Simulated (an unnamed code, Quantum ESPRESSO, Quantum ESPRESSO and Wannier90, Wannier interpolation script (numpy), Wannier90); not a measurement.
# free-standing square Ni monolayer, spacing 2.976 A: intrinsic Hall effects

How large a transverse current does the Berry curvature of free-standing square Ni monolayer, spacing 2.976 A drive, and how does it follow the filling?

Main program and level: Quantum ESPRESSO and Wannier90; PBE, plane waves, spinors with spin–orbit coupling; Wannier interpolation.

## 1. Set-up

The cell holds 1 atom: 1 Ni. Its edges and angles: a = 2.976 Å, b = 2.976 Å, c = 14.000 Å, α = 90.0°, β = 90.0°, γ = 90.0°. model lattice. Vacuum lies along c.

 

## 2. Self-consistent run

Without spin–orbit coupling the anomalous Hall conductivity of a collinear magnet vanishes, so the run uses two-component states. It also sets the energy scale for the windows of the Wannier step. With the coupling on, the direction of the moments lowers the symmetry and decides which components may be finite.

Starting order: parallel moments, majority spin along (0.00, 0.00, 1.00).

scf.in reads:

```
&control
  calculation = 'scf', prefix = 'w', outdir = './tmp', pseudo_dir = './pseudo'
/
&system
  ibrav = 0, nat = 1, ntyp = 1
  ecutwfc = 83
  occupations = 'smearing', smearing = 'fd', degauss = 0.003675
  nbnd = 29
  noncolin = .true., lspinorb = .true.
  starting_magnetization(1) = 0.083, angle1(1) = 0.0000, angle2(1) = 0.0000
/
&electrons
  conv_thr = 1e-09, mixing_beta = 0.4, mixing_mode = 'plain', electron_maxstep = 100
/
CELL_PARAMETERS angstrom
 2.97600000 0.00000000 0.00000000
 0.00000000 2.97600000 0.00000000
 0.00000000 0.00000000 14.00000000
ATOMIC_SPECIES
 Ni 1.0 Ni.upf
ATOMIC_POSITIONS crystal
 Ni 0.00000000 0.00000000 0.50000000
K_POINTS automatic
 7 7 1 0 0 0
```

Command:

```sh
> OMP_NUM_THREADS=1 mpirun -n 2 pw.x -nk 2 -in scf.in > scf.out
```

Log:

```text
[excerpt: banner, timings and solver notes left out]
Program PWSCF v.7.5 starts
     bravais-lattice index     =            0
     lattice parameter (alat)  =       5.6238  a.u.
     unit-cell volume          =     836.7399 (a.u.)^3
     number of atoms/cell      =            1
     number of atomic types    =            1
     number of electrons       =        18.00
     number of Kohn-Sham states=           29
     kinetic-energy cutoff     =      83.0000  Ry
     charge density cutoff     =     332.0000  Ry
     scf convergence threshold =      1.0E-09
     mixing beta               =       0.4000
     number of iterations used =            8  plain     mixing
     Exchange-correlation= PBE
                           (   1   4   3   4   0   0   0)
     Noncollinear calculation with spin-orbit
     celldm(1)=   5.623825  celldm(2)=   0.000000  celldm(3)=   0.000000
     celldm(4)=   0.000000  celldm(5)=   0.000000  celldm(6)=   0.000000
     crystal axes: (cart. coord. in units of alat)
               a(1) = (   1.000000   0.000000   0.000000 )
               a(2) = (   0.000000   1.000000   0.000000 )
               a(3) = (   0.000000   0.000000   4.704301 )
     reciprocal axes: (cart. coord. in units 2 pi/alat)
               b(1) = (  1.000000  0.000000  0.000000 )
               b(2) = (  0.000000  1.000000  0.000000 )
               b(3) = (  0.000000  0.000000  0.212571 )
     PseudoPot. # 1 for Ni read from file:
     ./pseudo/Ni.upf
     Pseudo is Norm-conserving + core correction, Zval = 18.0
     Generated using ONCVPSP code by D. R. Hamann
     atomic species   valence    mass     pseudopotential
     Ni               18.00     1.00000     Ni( 1.00)
     16 Sym. Ops., with inversion, found
   Cartesian axes
     site n.     atom                  positions (alat units)
         1        Ni     tau(   1) = (   0.0000000   0.0000000   2.3521505  )
     number of k points=    10  Fermi-Dirac smearing, width (Ry)=  0.0037
                       cart. coord. in units 2pi/alat
        k(    1) = (   0.0000000   0.0000000   0.0000000), wk =   0.0204082
        k(    2) = (   0.0000000   0.1428571   0.0000000), wk =   0.0816327
        k(    3) = (   0.0000000   0.2857143   0.0000000), wk =   0.0816327
        k(    4) = (   0.0000000   0.4285714   0.0000000), wk =   0.0816327
        k(    5) = (   0.1428571   0.1428571   0.0000000), wk =   0.0816327
        k(    6) = (   0.1428571   0.2857143   0.0000000), wk =   0.1632653
        k(    7) = (   0.1428571   0.4285714   0.0000000), wk =   0.1632653
        k(    8) = (   0.2857143   0.2857143   0.0000000), wk =   0.0816327
[... cut ...]
          k = 0.1429 0.4286 0.0000 ( 10681 PWs)   bands (ev):
  -105.5113-104.5185 -67.2240 -66.7467 -65.3330 -64.6760 -64.3117 -64.2182
    -4.4194  -4.2353  -4.1518  -3.7665  -3.7498  -3.6267  -3.2289  -3.0333
    -2.7252  -2.7069  -1.8937  -1.6409   0.7026   0.8683   2.7328   2.8184
     5.1532   5.1752   5.6601   5.6856   6.6657
          k = 0.2857 0.2857 0.0000 ( 10698 PWs)   bands (ev):
  -105.5113-104.5184 -67.2244 -66.7470 -65.3336 -64.6763 -64.3118 -64.2188
    -4.4980  -4.0039  -3.9503  -3.8815  -3.8458  -3.5018  -3.1492  -3.0589
    -2.9115  -2.7686  -2.7608  -2.3942   2.2302   2.3189   4.3642   4.4632
     4.4823   4.4853   5.7183   5.7392   5.7437
          k = 0.2857 0.4286 0.0000 ( 10719 PWs)   bands (ev):
  -105.5110-104.5182 -67.2260 -66.7478 -65.3358 -64.6773 -64.3118 -64.2212
    -4.5994  -4.0973  -3.8905  -3.8562  -3.6956  -3.4150  -3.1548  -2.9924
    -2.9200  -2.6722  -0.9831  -0.7924   1.6538   1.7860   3.8308   3.9284
     6.1740   6.1953   6.6603   6.6857   6.8041
          k = 0.4286 0.4286 0.0000 ( 10710 PWs)   bands (ev):
  -105.5108-104.5179 -67.2276 -66.7485 -65.3380 -64.6782 -64.3117 -64.2236
    -4.7735  -4.0813  -3.9969  -3.7227  -3.5902  -3.4388  -3.1228  -3.0397
    -2.6352  -2.5559   0.6320   0.7543   2.4751   2.5295   4.2451   4.4884
     5.4267   5.5451   6.9235   7.0127   7.9822
     the Fermi energy is    -2.6709 ev
!    total energy              =    -335.32641212 Ry
     estimated scf accuracy    <          5.9E-10 Ry
     smearing contrib. (-TS)   =      -0.00414752 Ry
     internal energy E=F+TS    =    -335.32226460 Ry
     The total energy is F=E-TS. E is the sum of the following terms:
     one-electron contribution =    -700.69154138 Ry
     hartree contribution      =     348.89249362 Ry
     xc contribution           =     -42.63706204 Ry
     ewald contribution        =      59.11384520 Ry
     total magnetization       =     0.00    -0.00     0.99 Bohr mag/cell
     absolute magnetization    =     1.06 Bohr mag/cell
     convergence has been achieved in  19 iterations
     XML data file, charge density, pseudopotentials, collected wavefunctions
     Called by init_run:
     Called by electrons:
     Called by c_bands:
     Called by *egterg:
     Called by h_psi:
                                        0.00s GPU  (     332 calls)
     General routines
     Parallel routines
=------------------------------------------------------------------------------=
   JOB DONE.
=------------------------------------------------------------------------------=
=------------------------------------------------------------------------------=
   JOB DONE.
=------------------------------------------------------------------------------=
```

Wall time 79 s (2 MPI ranks of Arm Neoverse V2, shared host); 2.6 min of CPU time.

This step gave:

```
Fermi energy           : -2.671 eV
magnetization          : 0, 0, 0.99 μB
absolute magnetization : 1.06 μB
```

Spin moment in the sphere by atom:

| atom | x (μB) | y (μB) | z (μB) | size |
| --- | --- | --- | --- | --- |
| Ni1 | 0.00 | 0.00 | 1.02 | 1.02 |

The run ends ferromagnetic, in the typed pattern.

## 3. Reference path

A path that lies mostly off the mesh serves as the test of the interpolation.

bands.in reads:

```
&control
  calculation = 'bands', prefix = 'w', outdir = './tmp', pseudo_dir = './pseudo', verbosity = 'low'
/
&system
  ibrav = 0, nat = 1, ntyp = 1
  ecutwfc = 83
  occupations = 'smearing', smearing = 'fd', degauss = 0.003675
  nbnd = 29
  noncolin = .true., lspinorb = .true.
  starting_magnetization(1) = 0.083, angle1(1) = 0.0000, angle2(1) = 0.0000
/
&electrons
  conv_thr = 1e-09, mixing_beta = 0.4, mixing_mode = 'plain', electron_maxstep = 100, diago_full_acc = .true.
/
CELL_PARAMETERS angstrom
 2.97600000 0.00000000 0.00000000
 0.00000000 2.97600000 0.00000000
 0.00000000 0.00000000 14.00000000
ATOMIC_SPECIES
 Ni 1.0 Ni.upf
ATOMIC_POSITIONS crystal
 Ni 0.00000000 0.00000000 0.50000000
K_POINTS crystal_b
4
 0.00000000 0.00000000 0.00000000 10
 0.00000000 0.50000000 0.00000000 10
 0.50000000 0.50000000 0.00000000 10
 0.00000000 0.00000000 0.00000000 10
```

Command:

```sh
> OMP_NUM_THREADS=1 mpirun -n 2 pw.x -nk 2 -in bands.in > bands.out
```

Log:

```text
[excerpt: banner, timings and solver notes left out]
[banner, memory and clock lines left out]
     bravais-lattice index     =            0
     lattice parameter (alat)  =       5.6238  a.u.
     unit-cell volume          =     836.7399 (a.u.)^3
     number of atoms/cell      =            1
     number of atomic types    =            1
     number of electrons       =        18.00
     number of Kohn-Sham states=           29
     kinetic-energy cutoff     =      83.0000  Ry
     charge density cutoff     =     332.0000  Ry
     Exchange-correlation= PBE
[...]
-2.9702  -2.7160  -2.6235  -2.4659  -0.6881  -0.6566   1.8246   1.8366
     3.0045   3.0349   3.4029   3.4181   6.5205
          k = 0.0000 0.0000 0.0000 ( 10689 PWs)   bands (ev):
  -105.5121-104.5193 -67.2186 -66.7440 -65.3256 -64.6725 -64.3114 -64.2104
    -5.9507  -5.8485  -4.5847  -3.9602  -3.8506  -3.8314  -3.7089  -3.5835
    -2.9811  -2.6913  -2.6012  -2.4484  -0.7943  -0.7741   1.7419   1.7534
     2.9166   2.9477   3.3209   3.3369   6.4335
     XML data file, pseudopotentials, collected wavefunctions
                                        0.00s GPU  (    1091 calls)
                                        0.00s GPU  (    1091 calls)
```

Wall time 1.9 min (2 MPI ranks).

## 4. Non-self-consistent run

This interface needs every point of a uniform mesh, without symmetry, and many empty states for the outer window.

nscf.in reads:

```
&control
  calculation = 'nscf', prefix = 'w', outdir = './tmp', pseudo_dir = './pseudo', verbosity = 'low'
/
&system
  ibrav = 0, nat = 1, ntyp = 1
  ecutwfc = 83
  occupations = 'smearing', smearing = 'fd', degauss = 0.003675
  nbnd = 89
  noncolin = .true., lspinorb = .true.
  starting_magnetization(1) = 0.083, angle1(1) = 0.0000, angle2(1) = 0.0000
  nosym = .true., noinv = .true.
/
&electrons
  conv_thr = 1e-09, mixing_beta = 0.4, mixing_mode = 'plain', electron_maxstep = 100, diago_full_acc = .true.
/
CELL_PARAMETERS angstrom
 2.97600000 0.00000000 0.00000000
 0.00000000 2.97600000 0.00000000
 0.00000000 0.00000000 14.00000000
ATOMIC_SPECIES
 Ni 1.0 Ni.upf
ATOMIC_POSITIONS crystal
 Ni 0.00000000 0.00000000 0.50000000
K_POINTS crystal
25
 0.0000000000 0.0000000000 0.0000000000 0.04000000
 0.0000000000 0.2000000000 0.0000000000 0.04000000
 0.0000000000 0.4000000000 0.0000000000 0.04000000
 ... (the rest of the uniform mesh)
```

Command:

```sh
> OMP_NUM_THREADS=1 mpirun -n 2 pw.x -nk 2 -in nscf.in > nscf.out
```

Log:

```text
[excerpt: banner, timings and solver notes left out]
[banner, memory and clock lines left out]
     bravais-lattice index     =            0
     lattice parameter (alat)  =       5.6238  a.u.
     unit-cell volume          =     836.7399 (a.u.)^3
     number of atoms/cell      =            1
     number of atomic types    =            1
     number of electrons       =        18.00
     number of Kohn-Sham states=           89
     kinetic-energy cutoff     =      83.0000  Ry
     charge density cutoff     =     332.0000  Ry
[...]
16.7735  16.8464  18.1251  18.1263  18.1510  18.1702  18.2135  18.2232
    18.3618  18.3675  19.9139  19.9721  19.9725  19.9972  20.1688  20.1894
    21.2543  21.2547  21.7222  21.7711  23.2637  23.2798  23.3939  23.4184
    23.4377  23.4645  23.4745  23.4809  23.9293  23.9312  24.5232  24.5284
    24.5320
     the Fermi energy is    -2.6516 ev
     (compare with:    -2.6709 eV, computed in scf)
     XML data file, pseudopotentials, collected wavefunctions
                                        0.00s GPU  (     879 calls)
                                        0.00s GPU  (     879 calls)
```

Elapsed: 6.5 min, on 2 MPI ranks.

## 5. The interface to Wannier90

Overlaps between neighbouring points give spreads and the position operator; the spin matrices serve the spin current.

pw2wan.in reads:

```
&inputpp
  outdir = './tmp', prefix = 'w', seedname = 'w'
  write_mmn = .true., write_amn = .true., write_spn = .true., spn_formatted = .true.
/
```

Command:

```sh
> OMP_NUM_THREADS=1 mpirun -n 2 pw2wannier90.x -in pw2wan.in > pw2wannier90.out
```

Log:

```text
[excerpt: banner, timings and solver notes left out]
[banner, memory and clock lines left out]
     Reading nscf_save data
     ./tmp/w.save/
     IMPORTANT: XC functional enforced from input :
     Exchange-correlation= PBE
                           (   1   4   3   4   0   0   0)
     Any further DFT definition will be discarded
     Please, verify this is what you really want
     Reading collected, re-writing distributed wavefunctions
      Spin CASE ( non-collinear )
  Wannier mode is: standalone
  -----------------
  *** Reading nnkp
  -----------------
[...]
0.000000    0.000000    2.352151  1  1  1    1.000000
[... cut ...]
  *** Compute  A projections
  Number of local k points =       25
  AMN calculated
  ---------------
  *** Compute  M
  ---------------
  Number of local k points =       25
  MMN calculated
  ------------------
  *** Compute  Spin
  ------------------
  Number of local k points =       25
  SPIN calculated
  *** Orbital terms are not computed
  *** SHC terms are not computed
  ----------------
  *** Write bands
  ----------------
  *** Plot info is not printed
  *** Parity info is not printed
  ------------
  *** Stop pp
  ------------
     Internal routines:
     Internal routines:
```

Elapsed: 52 s, on 2 MPI ranks.

## 6. Wannier90

The subspace is chosen for smoothness across the zone with the frozen states kept; with no localisation steps the functions are the projections of the trial orbitals on that subspace.

w.win reads:

```
num_wann = 18
num_bands = 81
exclude_bands = 1-8
dis_win_max = 23.65
dis_froz_max = 0.33
dis_num_iter = 40
dis_conv_tol = 1e-7
dis_mix_ratio = 0.8
num_iter = 0
conv_tol = 1e-6
conv_window = 4
num_print_cycles = 50
guiding_centres = true
spinors = true
spn_formatted = true
write_u_matrices = true
begin projections
f=0.000000,0.000000,0.500000:s;p;d
end projections
begin unit_cell_cart
ang
 2.97600000 0.00000000 0.00000000
 0.00000000 2.97600000 0.00000000
 0.00000000 0.00000000 14.00000000
end unit_cell_cart
begin atoms_frac
Ni 0.00000000 0.00000000 0.50000000
end atoms_frac
mp_grid = 5 5 1
begin kpoints
 0.0000000000 0.0000000000 0.0000000000
 0.0000000000 0.2000000000 0.0000000000
 0.0000000000 0.4000000000 0.0000000000
 ... (the rest of the uniform mesh)
end kpoints
```

Command:

```sh
> OMP_NUM_THREADS=1 mpirun -n 2 wannier90.x w > wannier90.out
```

Log:

```text
[excerpt: banners, tables of k-points and intermediate centres left out]
                                    SYSTEM
                                    ------
                              Lattice Vectors (Ang)
                    a_1     2.976000   0.000000   0.000000
                    a_2     0.000000   2.976000   0.000000
                    a_3     0.000000   0.000000  14.000000
                   Unit Cell Volume:     123.99206  (Ang^3)
                        Reciprocal-Space Vectors (Ang^-1)
                    b_1     2.111285   0.000000   0.000000
                    b_2     0.000000   2.111285   0.000000
                    b_3     0.000000   0.000000   0.448799
 *----------------------------------------------------------------------------*
 |   Site       Fractional Coordinate          Cartesian Coordinate (Ang)     |
 +----------------------------------------------------------------------------+
 | ni   1   0.00000   0.00000   0.50000   |    0.00000   0.00000   7.00000    |
 *----------------------------------------------------------------------------*
                                ------------
                                K-POINT GRID
                                ------------
[... cut ...]
 Final State
  WF centre and spread    1  ( -0.000000,  0.000000,  7.000000 )     2.03977208
  WF centre and spread    2  ( -0.000000,  0.000000,  7.000000 )     2.05461447
  WF centre and spread    3  (  0.000000,  0.000000,  7.000000 )     2.93972766
  WF centre and spread    4  (  0.000000,  0.000000,  7.000000 )     2.97957357
  WF centre and spread    5  ( -0.000000,  0.000000,  7.000000 )     2.15848337
  WF centre and spread    6  ( -0.000000,  0.000000,  7.000000 )     2.19440911
  WF centre and spread    7  (  0.000000, -0.000000,  7.000000 )     2.15848337
  WF centre and spread    8  (  0.000000, -0.000000,  7.000000 )     2.19440911
  WF centre and spread    9  (  0.000000,  0.000000,  7.000000 )     0.48950249
  WF centre and spread   10  (  0.000000, -0.000000,  7.000000 )     0.52208456
  WF centre and spread   11  (  0.000000,  0.000000,  7.000000 )     0.48008698
  WF centre and spread   12  (  0.000000,  0.000000,  7.000000 )     0.51178684
  WF centre and spread   13  ( -0.000000,  0.000000,  7.000000 )     0.48008698
  WF centre and spread   14  ( -0.000000,  0.000000,  7.000000 )     0.51178684
  WF centre and spread   15  ( -0.000000,  0.000000,  7.000000 )     0.50171197
  WF centre and spread   16  ( -0.000000, -0.000000,  7.000000 )     0.51448162
  WF centre and spread   17  ( -0.000000,  0.000000,  7.000000 )     0.48072744
  WF centre and spread   18  (  0.000000,  0.000000,  7.000000 )     0.51524279
  Sum of centres and spreads ( -0.000000,  0.000000,126.000000 )    23.72697124
         Spreads (Ang^2)       Omega I      =    14.543137505
        ================       Omega D      =     0.000013828
                               Omega OD     =     9.183819904
    Final Spread (Ang^2)       Omega Total  =    23.726971237
 Writing checkpoint file w.chk... done
 *---------------------------------------------------------------------------*
 |                               PLOTTING                                    |
 *---------------------------------------------------------------------------*
 *===========================================================================*
 *===========================================================================*
 All done: wannier90 exiting
```

Wannier90's subspace iteration was stopped at its cap, which is common practice; the check of the interpolation is the first test of the model.

Read from the output:

```
gauge-invariant spread : 14.54 Å²
diagonal spread        : 1.38e-5 Å²
off-diagonal spread    : 9.184 Å²
total spread           : 23.73 Å²
```

[end of part 1 of 3]

[Logs and program files are shortened in this print: banners, set-up blocks, solver, clock and traceback lines can be left out without a mark of their own.]

[Logs are printed without paths, hosts, clocks, repeated set-up lines and the standing remarks that a program may print on its own settings, such as how far it seeks lower states.]

[Hosts, paths, dates, database ids (printed as entryN), source tags and the programs' standing remarks are cut or masked in the printed files.]

[Where a cell is said to come from a database of computed structures, the database is the Materials Project.]

[Lattice constants of own cells that a recipe calls measured were typed without a cited source.]
